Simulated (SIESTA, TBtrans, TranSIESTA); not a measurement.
# Transport through Ir(111) with the stacking steps -, first of a series, part 3 of 4

How does the conductance change along a series of junctions, the first being Ir(111) with the stacking steps -? The current runs along the third cell vector; the first and last atoms are layers of the leads.

SIESTA 5.4.2, TranSIESTA 5.4.2 and TBtrans 5.4.2; PBE, numerical atomic orbitals (DZP), PseudoDojo norm-conserving files converted to PSML; Green functions with half-infinite leads (the session's first sound run).

So far, conductance (G₀): step 4 (T(E) at 0 V, 14 atoms, case reversed stacking steps 1) 1.35; step 6 (16 atoms, case reversed stacking steps 2) 1.40. Also open channels of the lead: step 4 1.69.

## 8. Transmission at zero bias, 15 atoms, case reversed stacking steps 3

This step: PBE, numerical atomic orbitals (DZP), PseudoDojo norm-conserving files converted to PSML; open system by non-equilibrium Green functions (TBtrans 5.4.2).

Input file TBT.fdf:

```
TS.Voltage 0 eV
%block TBT.k
  18 0 0 0.0
  0 18 0 0.0
  0 0 1 0.0
%endblock TBT.k
%block TBT.Contour.line
  from -1.02 eV to 1.02 eV
  delta 0.04 eV
  method mid-rule
%endblock TBT.Contour.line
TBT.T.Bulk true
TBT.DOS.Gf true
TBT.T.Eig 0
TBT.Elecs.Eta 0.0001 eV
%include DEV.fdf
```

On the command line:

```bash
OMP_NUM_THREADS=1 mpirun -n 4 tbtrans TBT.fdf > s2.tbt0.out
```

Output:

```text
[set-up: chosen lines alone; mixer, timer, moment and ruler lines and repeats of a warning are left out throughout]
                           *  WELCOME TO TBtrans  *
reinit: Reading from file TBT.fdf
reinit: System Label: DEV
tbt: Number of transport k-points = 164
tbt: Electronic temperature (reference)             =  300.0000 K
tbt: No applied bias
tbt:           >> Electrodes <<
tbt: >> Left
tbt:   Chemical shift                               =    0.000000 eV
tbt:   Electronic temperature                       =  300.000000 K
[...]
tbt:   Electronic temperature                       =  300.000000 K
tbt:   Electrode self-energy imaginary Eta          =  0.1000E-03 eV
ts:              >> TBtrans contour <<
 Left principal cell is perfect!
 Right principal cell is perfect!
Region (9): [A]-device
  [ 4 -- 12 ]
  [ 1 -- 3 ]
  [ 4 -- 5 ]
  [ 13 -- 15 ]
  [ 11 -- 12 ]
Region (5): [TRI] device region
tbt: [memory] sum of electrode and sparse: 8.287 MB
tbt: Estimated file size of DEV.TBT.nc: 9.199 MB
[...]
Currents (ensure entire Fermi function window):
Left -> Right, V [V] / I [A]:  0.00000     V /  0.00000     A
Left -> Right, V [V] / P [W]:  0.00000     V /  0.00000     W
```

Run time: 65 s. Hardware: 4 MPI ranks of Arm Neoverse V1, shared host; peak memory 0.19 GiB.

One spin. Table of transmission by energy, zero at the Fermi level:

```
energy (eV)  transmission
     -1.000         0.970
     -0.960         0.994
     -0.880          1.05
     -0.840          1.08
     -0.800          1.09
     -0.720          1.17
     -0.680          1.19
     -0.640          1.28
     -0.560          1.36
     -0.520          1.21
     -0.440          1.17
     -0.400          1.19
     -0.360          1.19
     -0.280          1.16
     -0.240          1.15
     -0.200          1.13
     -0.120          1.10
     -0.080          1.20
     -0.040          1.24
      0.000          1.30
      0.040          1.29
      0.080          1.27
      0.120          1.27
      0.200          1.36
      0.240          1.34
      0.280          1.34
      0.360          1.44
      0.400          1.42
      0.440          1.52
      0.520          1.46
      0.560          1.47
      0.640          1.53
      0.680          1.55
      0.720          1.43
      0.800          1.23
      0.840          1.14
      0.880          1.04
      0.960         0.855
      1.000         0.796
```

The conductance is 1.27 G0, 6.1 % under that of the case reversed stacking steps 1. Per area that is a resistance of 6.6e-4 Ω µm², or 0.152 fΩ m² once the contact resistance of the lead's 1.650 channels (thermal mean) is taken off.

## 9. Self-consistent junction, 0 V, 17 atoms, case reversed stacking steps 4

This step: PBE, numerical atomic orbitals (DZP), PseudoDojo norm-conserving files converted to PSML; open system by non-equilibrium Green functions (TranSIESTA 5.4.2).

System of this step: Ir(111) with the stacking steps - - - -. The cell holds 17 atoms: 17 Ir. Its edges and angles: a = 2.737 Å, b = 2.737 Å, c = 37.984 Å, α = 90.0°, β = 90.0°, γ = 60.0°. Regions: left electrode layer, 3 atoms (3 Ir); scattering region, 11 atoms (11 Ir); right electrode layer, 3 atoms (3 Ir). The structure's axis is c.

Changed here: reversed stacking steps 4.

Input file DEV.fdf:

```
SystemLabel DEV
NumberOfAtoms 17
NumberOfSpecies 1
%block ChemicalSpeciesLabel
  1 77 Ir
%endblock ChemicalSpeciesLabel
LatticeConstant 1.0 Ang
%block LatticeVectors
  2.736503 0.000000 0.000000
  1.368252 2.369881 0.000000
  0.000000 0.000000 37.983874
%endblock LatticeVectors
AtomicCoordinatesFormat Ang
%block AtomicCoordinatesAndAtomicSpecies
  0.000000 0.000000 1.117173 1
  1.368252 0.789960 3.351518 1
  2.736503 1.579921 5.585864 1
  0.000000 0.000000 7.820209 1
  1.368252 0.789960 10.054555 1
  2.736503 1.579921 12.288900 1
  1.368252 0.789960 14.523246 1
  0.000000 0.000000 16.757592 1
  2.736503 1.579921 18.991937 1
  1.368252 0.789960 21.226283 1
  2.736503 1.579921 23.460628 1
  0.000000 0.000000 25.694974 1
  1.368252 0.789960 27.929319 1
  2.736503 1.579921 30.163665 1
  0.000000 0.000000 32.398010 1
  1.368252 0.789960 34.632356 1
  2.736503 1.579921 36.866701 1
%endblock AtomicCoordinatesAndAtomicSpecies
XC.Functional GGA
XC.Authors PBE
PAO.BasisSize DZP
PAO.EnergyShift 0.01 Ry
PAO.SplitNorm 0.15
Mesh.Cutoff 300 Ry
ElectronicTemperature 300 K
Spin non-polarized
MaxSCFIterations 200
SCF.MustConverge true
SCF.DM.Tolerance 0.002
SCF.H.Tolerance 0.03 eV
TS.SCF.DM.Tolerance 0.0001
TS.SCF.H.Tolerance 2.205e-04 Ry
SCF.Mixer.Method Pulay
SCF.Mixer.Weight 0.05
SCF.Mixer.History 10
WriteMullikenPop 1
%block kgrid.MonkhorstPack
  10 0 0 0.0
  0 10 0 0.0
  0 0 2 0.0
%endblock kgrid.MonkhorstPack
%block TS.Elecs
  Left
  Right
%endblock TS.Elecs
%block TS.Elec.Left
  HS ELEC.TSHS
  DM-init bulk
  chemical-potential Left
  semi-inf-direction -A3
  electrode-position 1
  bulk true
  Eta 0.0001 eV
  Out-of-core true
  tbt.Out-of-core false
%endblock TS.Elec.Left
%block TS.Elec.Right
  HS ELEC.TSHS
  DM-init bulk
  chemical-potential Right
  semi-inf-direction +A3
  electrode-position end -1
  bulk true
  Eta 0.0001 eV
  Out-of-core true
  tbt.Out-of-core false
%endblock TS.Elec.Right
%block TS.ChemPots
  Left
  Right
%endblock TS.ChemPots
%block TS.ChemPot.Left
  mu V/2
  contour.eq
    begin
      C-Left
      T-Left
    end
%endblock TS.ChemPot.Left
%block TS.Contour.C-Left
  part circle
  from -120.0 eV + V/2 to -10 kT + V/2
  points 40
  method g-legendre
%endblock TS.Contour.C-Left
%block TS.Contour.T-Left
  part tail
  from prev to inf
  points 10
  method g-fermi
%endblock TS.Contour.T-Left
%block TS.ChemPot.Right
  mu -V/2
  contour.eq
    begin
      C-Right
      T-Right
    end
%endblock TS.ChemPot.Right
%block TS.Contour.C-Right
  part circle
  from -120.0 eV - V/2 to -10 kT - V/2
  points 40
  method g-legendre
%endblock TS.Contour.C-Right
%block TS.Contour.T-Right
  part tail
  from prev to inf
  points 10
  method g-fermi
%endblock TS.Contour.T-Right
TS.Elecs.Neglect.Principal true
TS.Contours.Eq.Pole 2.5 eV
%block TS.Contours.nEq
  neq
%endblock TS.Contours.nEq
%block TS.Contour.nEq.neq
  part line
  from -|V|/2 - 5 kT to |V|/2 + 5 kT
  delta 0.02 eV
  method mid-rule
%endblock TS.Contour.nEq.neq
Diag.ParallelOverK true
SaveElectrostaticPotential true
DM.UseSaveDM true
SolutionMethod transiesta
TS.Voltage 0 eV
TS.SCF.dQ.Converge false
TS.Contours.nEq.Eta 0.005 eV
```

On the command line:

```bash
OMP_NUM_THREADS=1 mpirun -n 4 siesta DEV.fdf > s3.scf0.out
```

Output:

```text
[...]
initatomlists: Number of atoms, orbitals, and projectors:     17   323   544
siesta: k-grid: Number of k-points = 116
ts: Voltage                                         =    0.0000 Volts
Attempting to read DM, EDM from TSDE file... Failed...
Attempting to read DM from file... Failed...
InitMesh: MESH = 30 x 30 x 400 = 360000
[...]
iscf     Eharris(eV)        E_KS(eV)     FreeEng(eV)     dDmax    Ef(eV) dHmax(eV)
[...]
ts-scf:   12   -59439.354673   -59439.335163   -59439.335163  0.000284 -2.563235  0.032981
[...]
ts-scf:   14   -59439.356137   -59439.356080   -59439.356080  0.000029 -2.563235  0.003077
ts-q:   186.505    50.506     0.495    50.506     0.495  0.156E-02
ts-scf:   15   -59439.358011   -59439.357031   -59439.357031  0.000023 -2.563235  0.002532
[...]
SCF Convergence by DM+H criterion
max |DM_out - DM_in|         :     0.0000233465
max |H_out - H_in|      (eV) :     0.0025322635
     Q(TS) - Q(dev)          :     0.0015578665
SCF cycle converged after 15 iterations
Total charge                  [Q]  :    289.00156
Excess charge                [dQ]  :  1.55787E-03
siesta:         Total =  -53251.539475
siesta:         Fermi =      -2.563235
Job completed
```

Elapsed: 3 min, on 4 MPI ranks; peak memory 1 GiB.

The open region is not held to a fixed charge; it ends 0.0016 electron over neutrality, which is small.

## 10. Transmission at zero bias, 17 atoms, case reversed stacking steps 4

This step: PBE, numerical atomic orbitals (DZP), PseudoDojo norm-conserving files converted to PSML; open system by non-equilibrium Green functions (TBtrans 5.4.2).

TBT.fdf is that of step 8.

On the command line:

```bash
OMP_NUM_THREADS=1 mpirun -n 4 tbtrans TBT.fdf > s3.tbt0.out
```

Output:

```text
[set-up: chosen lines alone; mixer, timer, moment and ruler lines and repeats of a warning are left out throughout]
                           *  WELCOME TO TBtrans  *
reinit: Reading from file TBT.fdf
reinit: System Label: DEV
tbt: Number of transport k-points = 164
tbt: Electronic temperature (reference)             =  300.0000 K
tbt: No applied bias
tbt:           >> Electrodes <<
tbt: >> Left
tbt:   Chemical shift                               =    0.000000 eV
tbt:   Electronic temperature                       =  300.000000 K
[...]
tbt:   Electronic temperature                       =  300.000000 K
tbt:   Electrode self-energy imaginary Eta          =  0.1000E-03 eV
ts:              >> TBtrans contour <<
 Left principal cell is perfect!
 Right principal cell is perfect!
Region (11): [A]-device
  [ 4 -- 14 ]
  [ 1 -- 3 ]
  [ 4 -- 5 ]
  [ 15 -- 17 ]
  [ 13 -- 14 ]
Region (6): [TRI] device region
tbt: [memory] sum of electrode and sparse: 9.176 MB
tbt: Estimated file size of DEV.TBT.nc: 10.411 MB
[...]
Currents (ensure entire Fermi function window):
Left -> Right, V [V] / I [A]:  0.00000     V /  0.00000     A
Left -> Right, V [V] / P [W]:  0.00000     V /  0.00000     W
```

Elapsed: 67 s, on 4 MPI ranks; peak memory 0.2 GiB.

One spin. Transmission against energy, zero at the Fermi level:

energy (eV), transmission and a bar from the least value:
```
   -1.000       0.96 #######
   -0.920       1.00 #########
   -0.800       1.00 #########
   -0.720       0.99 #########
   -0.600       1.10 ############
   -0.520       1.11 #############
   -0.440       1.17 ###############
   -0.320       1.20 ################
   -0.240       1.21 #################
   -0.160       1.21 #################
   -0.040       1.34 #####################
    0.000       1.39 #######################
    0.040       1.38 #######################
    0.160       1.49 ###########################
    0.240       1.49 ###########################
    0.320       1.47 ##########################
    0.360       1.57 ##############################
    0.440       1.57 ##############################
    0.520       1.42 ########################
    0.600       1.41 ########################
    0.640       1.48 ##########################
    0.720       1.37 #######################
    0.800       1.18 ################
    0.920       0.95 #######
    1.000       0.76
```

The conductance is 1.36 G0, 0.67 % over that of the case reversed stacking steps 1. Per area that is a resistance of 6.1e-4 Ω µm², or 0.108 fΩ m² once the contact resistance of the lead's 1.650 channels (thermal mean) is taken off.

## 11. The junction at zero bias, 19 atoms, case reversed stacking steps 5

This step: PBE, numerical atomic orbitals (DZP), PseudoDojo norm-conserving files converted to PSML; open system by non-equilibrium Green functions (TranSIESTA 5.4.2).

System of this step: Ir(111) with the stacking steps - - - - -. The cell holds 19 atoms: 19 Ir. Cell: a = 2.737 Å, b = 2.737 Å, c = 42.453 Å, α = 90.0°, β = 90.0°, γ = 60.0°. Regions: left electrode layer, 3 atoms (3 Ir); scattering region, 13 atoms (13 Ir); right electrode layer, 3 atoms (3 Ir). The structure's axis is c.

Changed here: reversed stacking steps 5.

DEV.fdf, as its differences from that of step 9:

```diff
@@ -1,3 +1,3 @@
 SystemLabel DEV
-NumberOfAtoms 17
+NumberOfAtoms 19
 NumberOfSpecies 1
@@ -10,3 +10,3 @@
   1.368252 2.369881 0.000000
-  0.000000 0.000000 37.983874
+  0.000000 0.000000 42.452565
 %endblock LatticeVectors
@@ -24,9 +24,11 @@
   1.368252 0.789960 21.226283 1
-  2.736503 1.579921 23.460628 1
-  0.000000 0.000000 25.694974 1
-  1.368252 0.789960 27.929319 1
-  2.736503 1.579921 30.163665 1
-  0.000000 0.000000 32.398010 1
-  1.368252 0.789960 34.632356 1
-  2.736503 1.579921 36.866701 1
+  0.000000 0.000000 23.460628 1
+  1.368252 0.789960 25.694974 1
+  2.736503 1.579921 27.929319 1
+  0.000000 0.000000 30.163665 1
+  1.368252 0.789960 32.398010 1
+  2.736503 1.579921 34.632356 1
+  0.000000 0.000000 36.866701 1
+  1.368252 0.789960 39.101047 1
+  2.736503 1.579921 41.335393 1
 %endblock AtomicCoordinatesAndAtomicSpecies
```

On the command line:

```bash
OMP_NUM_THREADS=1 mpirun -n 4 siesta DEV.fdf > s4.scf0.out
```

Output:

```text
[...]
initatomlists: Number of atoms, orbitals, and projectors:     19   361   608
siesta: k-grid: Number of k-points = 116
ts: Voltage                                         =    0.0000 Volts
Attempting to read DM, EDM from TSDE file... Failed...
Attempting to read DM from file... Failed...
InitMesh: MESH = 30 x 30 x 450 = 405000
[...]
iscf     Eharris(eV)        E_KS(eV)     FreeEng(eV)     dDmax    Ef(eV) dHmax(eV)
[...]
ts-scf:   16   -65704.248091   -65704.246993   -65704.246993  0.000015 -2.566158  0.005228
[...]
ts-scf:   18   -65704.243731   -65704.245267   -65704.245267  0.000026 -2.566158  0.003552
ts-q:   220.506    50.506     0.495    50.506     0.495  0.144E-02
ts-scf:   19   -65704.237930   -65704.241609   -65704.241609  0.000047 -2.566158  0.000729
[...]
SCF Convergence by DM+H criterion
max |DM_out - DM_in|         :     0.0000465474
max |H_out - H_in|      (eV) :     0.0007290967
     Q(TS) - Q(dev)          :     0.0014360506
SCF cycle converged after 19 iterations
Total charge                  [Q]  :    323.00144
Excess charge                [dQ]  :  1.43605E-03
siesta:         Total =  -59516.424053
siesta:         Fermi =      -2.566158
Job completed
```

The job ended after 4.6 min (4 MPI ranks; peak memory 1.1 GiB).

The open region is not held to a fixed charge; it ends 0.0014 electron over neutrality, which is small.

## 12. T(E) at 0 V, 19 atoms, case reversed stacking steps 5

This step: PBE, numerical atomic orbitals (DZP), PseudoDojo norm-conserving files converted to PSML; open system by non-equilibrium Green functions (TBtrans 5.4.2).

TBT.fdf is that of step 10.

On the command line:

```bash
OMP_NUM_THREADS=1 mpirun -n 4 tbtrans TBT.fdf > s4.tbt0.out
```

Output:

```text
[set-up: chosen lines alone; mixer, timer, moment and ruler lines and repeats of a warning are left out throughout]
                           *  WELCOME TO TBtrans  *
reinit: Reading from file TBT.fdf
reinit: System Label: DEV
tbt: Number of transport k-points = 164
tbt: Electronic temperature (reference)             =  300.0000 K
tbt: No applied bias
tbt:           >> Electrodes <<
tbt: >> Left
tbt:   Chemical shift                               =    0.000000 eV
tbt:   Electronic temperature                       =  300.000000 K
[...]
tbt:   Electronic temperature                       =  300.000000 K
tbt:   Electrode self-energy imaginary Eta          =  0.1000E-03 eV
ts:              >> TBtrans contour <<
 Left principal cell is perfect!
 Right principal cell is perfect!
Region (13): [A]-device
  [ 4 -- 16 ]
  [ 1 -- 3 ]
  [ 4 -- 5 ]
  [ 17 -- 19 ]
  [ 15 -- 16 ]
Region (7): [TRI] device region
tbt: [memory] sum of electrode and sparse: 10.065 MB
tbt: Estimated file size of DEV.TBT.nc: 11.624 MB
[...]
Currents (ensure entire Fermi function window):
Left -> Right, V [V] / I [A]:  0.00000     V /  0.00000     A
Left -> Right, V [V] / P [W]:  0.00000     V /  0.00000     W
```

Wall time 68 s (4 MPI ranks); peak memory 0.2 GiB.

One spin. Transmission against energy, zero at the Fermi level:

energy (eV), transmission and a bar from the least value:
```
   -1.000       0.96 ########
   -0.960       1.00 #########
   -0.880       1.05 ###########
   -0.840       1.08 #############
   -0.800       1.09 #############
   -0.720       1.14 ###############
   -0.680       1.11 ##############
   -0.640       1.13 ##############
   -0.560       1.13 ##############
   -0.520       1.09 #############
   -0.440       1.11 ##############
   -0.400       1.17 ################
   -0.360       1.19 #################
   -0.280       1.21 #################
   -0.240       1.18 ################
   -0.200       1.17 ################
   -0.120       1.17 ################
   -0.080       1.25 ###################
   -0.040       1.28 ####################
    0.000       1.36 #######################
    0.040       1.39 ########################
    0.080       1.40 ########################
    0.120       1.38 ########################
    0.200       1.43 #########################
    0.240       1.43 ##########################
    0.280       1.49 ############################
    0.360       1.52 #############################
    0.400       1.51 ############################
    0.440       1.55 ##############################
    0.480       1.56 ##############################
    0.520       1.49 ############################
    0.560       1.42 #########################
    0.640       1.51 ############################
    0.680       1.48 ###########################
    0.720       1.40 ########################
    0.800       1.24 ##################
    0.840       1.21 #################
    0.880       1.09 #############
    0.960       0.82 ###
    1.000       0.74
```

The conductance is 1.34 G0, 1.1 % under that of the case reversed stacking steps 1. Per area that is a resistance of 6.3e-4 Ω µm², or 0.118 fΩ m² once the contact resistance of the lead's 1.650 channels (thermal mean) is taken off.

## 13. Self-consistent junction, 0 V, 20 atoms, case reversed stacking steps 7

This step: PBE, numerical atomic orbitals (DZP), PseudoDojo norm-conserving files converted to PSML; open system by non-equilibrium Green functions (TranSIESTA 5.4.2).

System of this step: Ir(111) with the stacking steps - - - - - - -. The cell holds 20 atoms: 20 Ir. Its edges and angles: a = 2.737 Å, b = 2.737 Å, c = 44.687 Å, α = 90.0°, β = 90.0°, γ = 60.0°. Regions: left electrode layer, 3 atoms (3 Ir); scattering region, 14 atoms (14 Ir); right electrode layer, 3 atoms (3 Ir). The structure's axis is c.

Changed here: reversed stacking steps 7.

DEV.fdf, as its differences from that of step 11:

```diff
@@ -1,3 +1,3 @@
 SystemLabel DEV
-NumberOfAtoms 19
+NumberOfAtoms 20
 NumberOfSpecies 1
@@ -10,3 +10,3 @@
   1.368252 2.369881 0.000000
-  0.000000 0.000000 42.452565
+  0.000000 0.000000 44.686911
 %endblock LatticeVectors
@@ -25,10 +25,11 @@
   0.000000 0.000000 23.460628 1
-  1.368252 0.789960 25.694974 1
-  2.736503 1.579921 27.929319 1
-  0.000000 0.000000 30.163665 1
-  1.368252 0.789960 32.398010 1
-  2.736503 1.579921 34.632356 1
-  0.000000 0.000000 36.866701 1
-  1.368252 0.789960 39.101047 1
-  2.736503 1.579921 41.335393 1
+  2.736503 1.579921 25.694974 1
+  1.368252 0.789960 27.929319 1
+  2.736503 1.579921 30.163665 1
+  0.000000 0.000000 32.398010 1
+  1.368252 0.789960 34.632356 1
+  2.736503 1.579921 36.866701 1
+  0.000000 0.000000 39.101047 1
+  1.368252 0.789960 41.335393 1
+  2.736503 1.579921 43.569738 1
 %endblock AtomicCoordinatesAndAtomicSpecies
```

On the command line:

```bash
OMP_NUM_THREADS=1 mpirun -n 4 siesta DEV.fdf > s5.scf0.out
```

Output:

```text
[...]
initatomlists: Number of atoms, orbitals, and projectors:     20   380   640
siesta: k-grid: Number of k-points = 116
ts: Voltage                                         =    0.0000 Volts
Attempting to read DM, EDM from TSDE file... Failed...
Attempting to read DM from file... Failed...
InitMesh: MESH = 30 x 30 x 480 = 432000
[...]
iscf     Eharris(eV)        E_KS(eV)     FreeEng(eV)     dDmax    Ef(eV) dHmax(eV)
[...]
ts-scf:   13   -68836.686033   -68836.673956   -68836.673956  0.000152 -2.566893  0.015583
[...]
ts-scf:   15   -68836.691603   -68836.690194   -68836.690194  0.000054 -2.566893  0.006604
ts-q:   237.505    50.506     0.495    50.506     0.495  0.146E-02
ts-scf:   16   -68836.700587   -68836.695348   -68836.695348  0.000054 -2.566893  0.002012
[...]
SCF Convergence by DM+H criterion
max |DM_out - DM_in|         :     0.0000535099
max |H_out - H_in|      (eV) :     0.0020116911
     Q(TS) - Q(dev)          :     0.0014617266
SCF cycle converged after 16 iterations
Total charge                  [Q]  :    340.00146
Excess charge                [dQ]  :  1.46173E-03
siesta:         Total =  -62648.877792
siesta:         Fermi =      -2.566893
Job completed
```

The job ended after 4.7 min (4 MPI ranks; peak memory 1.1 GiB).

The open region is not held to a fixed charge; it ends 0.0015 electron over neutrality, which is small.

(Part 3 of 4 ends here.)

[Logs are printed without paths, hosts, clocks, repeated set-up lines and the standing remarks that a program may print on its own settings, such as how far it seeks lower states.]

[Hosts, paths, dates, database ids (printed as entryN), source tags and the programs' standing remarks are cut or masked in the printed files.]

[The hand estimate by Mott's formula is printed only where it lies within 25 % of the full integral.]
